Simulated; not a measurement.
# Magnetic state of 1 ML Co on Os(0001), fcc site, 1 substrate layers from several starts

A self-consistent run ends on one state, which hangs on the start. Several orders of 1 ML Co on Os(0001), fcc site, 1 substrate layers are therefore started and their energies compared.

Method: PBE; plane-wave spin-polarised DFT, collinear, PAW, relaxation of atoms; PAW set soft_1.

This is a report of a sequence of runs, with most program output left out.

### 1. Set-up

The cell holds 2 atoms: 1 Os and 1 Co. Its edges and angles: a = 2.734 Å, b = 2.734 Å, c = 16.087 Å, α = 90.0°, β = 90.0°, γ = 120.0°. pseudomorphic film on a typed substrate lattice, hard-sphere layer spacings, unrelaxed, 14 A of vacuum. Vacuum lies along c.

Coordinates:

```cif
data_structure
_symmetry_space_group_name_H-M 'P 1'
_symmetry_Int_Tables_number 1
_cell_length_a 2.7341
_cell_length_b 2.7341
_cell_length_c 16.0874
_cell_angle_alpha 90.000
_cell_angle_beta 90.000
_cell_angle_gamma 120.000
_cell_volume 104.15
loop_
_atom_site_label
_atom_site_type_symbol
_atom_site_fract_x
_atom_site_fract_y
_atom_site_fract_z
_atom_site_occupancy
Os1 Os 0.00000 0.00000 0.43512 1
Co2 Co 0.66667 0.33333 0.56488 1
```

### 2. Coarse relaxation

The free atoms are relaxed at fixed cell.

input.yaml

```yaml
crystal:
  lattice:
    - [2.7341, 0.0, 0.0]
    - [-1.36705, 2.3678, 0.0]
    - [0.0, 0.0, 16.087387]
  atoms:
    - { symbol: Os, position: [0.0, 0.0, 0.435124] }
    - { symbol: Co, position: [0.666667, 0.333333, 0.564876], spin: 2.0 }
magnetization:
  spin_polarized: true
kpoints:
  mp_grid: { grid: [12, 12, 1] }
hamiltonian:
  xc: pbe
  pseudopotentials: { kind: paw, paw: { folder: soft_1 } }
scf:
  occupations: { method: fermi_dirac, width: 0.1 }
  lower_state_search: "off"
relax:
  adjacent_minimum: "off"
  f_tol: 0.05
  max_steps: 40
```

The run is started by

```
$ dft run input.yaml --threads 4 --pin off --max-ram 8192MiB --backend cpu --events-out ev --progress --plain --runs-dir out
```

The job ended after 4.3 s (4 threads of AMD EPYC 9B45 (Zen 5), shared host; peak memory 0.51 GiB; 13 s of CPU time).

Relaxation path:

```csv
step,energy less that of the first step (eV),largest force component (eV/Å)
1,0.0000,1.2982
2,-0.1274,0.1109
3,-0.1280,0.0018
```

Forces are held to the 6 operations that the run works with; a distortion that breaks them can't arise in this run.

The atoms that moved most (Å):

```csv
atom,dx,dy,dz,length
Os1,0.000,0.000,0.089,0.089
Co2,0.000,0.000,-0.089,0.089
```

The relaxed structure:

```
Os Co
1.0
     2.73410    0.00000    0.00000
    -1.36705    2.36780    0.00000
     0.00000    0.00000   16.08739
Os Co
1 1
Direct
  0.00000 0.00000 0.44069
  0.66667 0.33333 0.55931
```

The relaxation ends 64 meV an atom lower, with a largest force component of 0.0018 eV/Å.

### 3. Relaxing the structure

Starting from the last geometry, the atoms are relaxed further.

input.yaml, the sections that differ from step 2:

```yaml
crystal:
  lattice:
    - [2.73409997, 0.0, 0.0]
    - [-1.36704998, 2.36780003, 0.0]
    - [0.0, 0.0, 16.087387]
  atoms:
    - { symbol: Os, position: [0.0, 0.0, 0.440686] }
    - { symbol: Co, position: [0.66666667, 0.33333333, 0.559314], spin: 2.0 }
kpoints:
  mp_grid: { grid: [18, 18, 1] }
relax:
  adjacent_minimum: "off"
  f_tol: 0.01
  max_steps: 60
# magnetization, hamiltonian, scf: as in step 2
```

It took 3 s on 4 threads; peak memory 0.58 GiB.

Hardly anything moved in the relaxation; the energy changed by under 0.2 meV an atom.

### 4. Order 1, typed as ferro +

The first start has every moment pointing the same way.

input.yaml: that of step 3 with these lines changed.

```diff
@@ -18,5 +18,6 @@
   lower_state_search: "off"
-relax:
-  adjacent_minimum: "off"
-  f_tol: 0.01
-  max_steps: 60
+checkpoint:
+  write: ground.run
+  compress: false
+  write_wavefunctions: false
+  write_every: 100000
```

Elapsed: 2 s, on 4 threads; peak memory 0.55 GiB.

Site moment by atom:

```csv
atom,site moment (μB)
Os1,0.10
Co2,1.55
```

The run ends ferromagnetic, with moments up to 1.55 μB.

### 5. Start 2: antiferro q=(0,1/2,0) +−

Wavevectors q are in fractions of the reciprocal vectors of the first cell as typed.

Now an order with opposed moments, at the same cutoff and smearing.

This order needs a doubled cell of 4 atoms.

input.yaml, the sections that differ from step 4:

```yaml
crystal:
  lattice:
    - [2.73409997, 0.0, 0.0]
    - [-2.73409996, 4.73560006, 0.0]
    - [0.0, 0.0, 16.087387]
  atoms:
    - { symbol: Os, position: [0.0, 0.0, 0.440686] }
    - { symbol: Os, position: [0.0, 0.5, 0.440686] }
    - { symbol: Co, position: [0.66666667, 0.166666665, 0.559314], spin: 2.0 }
    - { symbol: Co, position: [0.66666667, 0.666666665, 0.559314], spin: -2.0 }
kpoints:
  mp_grid: { grid: [18, 9, 1] }
output:
  write_density: true
  write_potential: true
  elf: true
  volumetric_format: npy
# magnetization, hamiltonian, scf, checkpoint: as in step 4
```

Wall time 10 s (4 threads); peak memory 1.1 GiB; 34 s of CPU time.

Site moment by atom:

```csv
atom,site moment (μB)
Os1,0.01
Os2,-0.01
Co3,1.32
Co4,-1.32
```

The run ends antiferromagnetic, with moments up to 1.32 μB, 41.8 meV an atom above the first run in free energy.

### 6. The states side by side

Lowest of the starts tried; no proof of the ground state. Ranking, by row:

```csv
typed order,final state,order kept,energy over the lowest (meV an atom),energy (meV a magnetic atom),largest moment (μB),net moment (μB a cell),atoms
ferro +,ferromagnetic,yes,0,0,1.554,1.635,2
"antiferro q=(0,1/2,0) +-",antiferromagnetic,yes,41.8,83.61,1.321,0,4
```

### 7. Outcome

```
lowest state found                : ferromagnetic (typed ferro +)
largest site moment in that state : 1.55 μB
net moment a cell in that state   : 1.64 μB
next state                        : antiferromagnetic, 83.6 meV a magnetic atom higher
```

Of the runs that finished, the ferromagnetic state from the start «ferro +» lies lowest, with moments up to 1.55 μB, 84 meV a magnetic atom below the next, an antiferromagnetic state. The moment on Co2 and its copies runs from 1.32 to 1.55 μB over the orders, so it hangs on the order, and a model of rigid spins is rough.

What this leaves open: Only free energies at a smearing of 0.1 eV are compared; with states at the Fermi level the differences shift at zero width. Only the starts of this study were tried, which is no proof of the ground state: further patterns and wavevectors are not in the ranking. The program's own search for lower states was off in the run that this rests on.

[Logs and program files are shortened in this print: banners, set-up blocks, solver, clock and traceback lines can be left out without a mark of their own.]

[Logs are printed without paths, hosts, clocks, repeated set-up lines and the standing remarks that a program may print on its own settings, such as how far it seeks lower states.]

[Hosts, paths, dates, database ids (printed as entryN), source tags and the programs' standing remarks are cut or masked in the printed files.]

[Where a cell is said to come from a database of computed structures, the database is the Materials Project.]
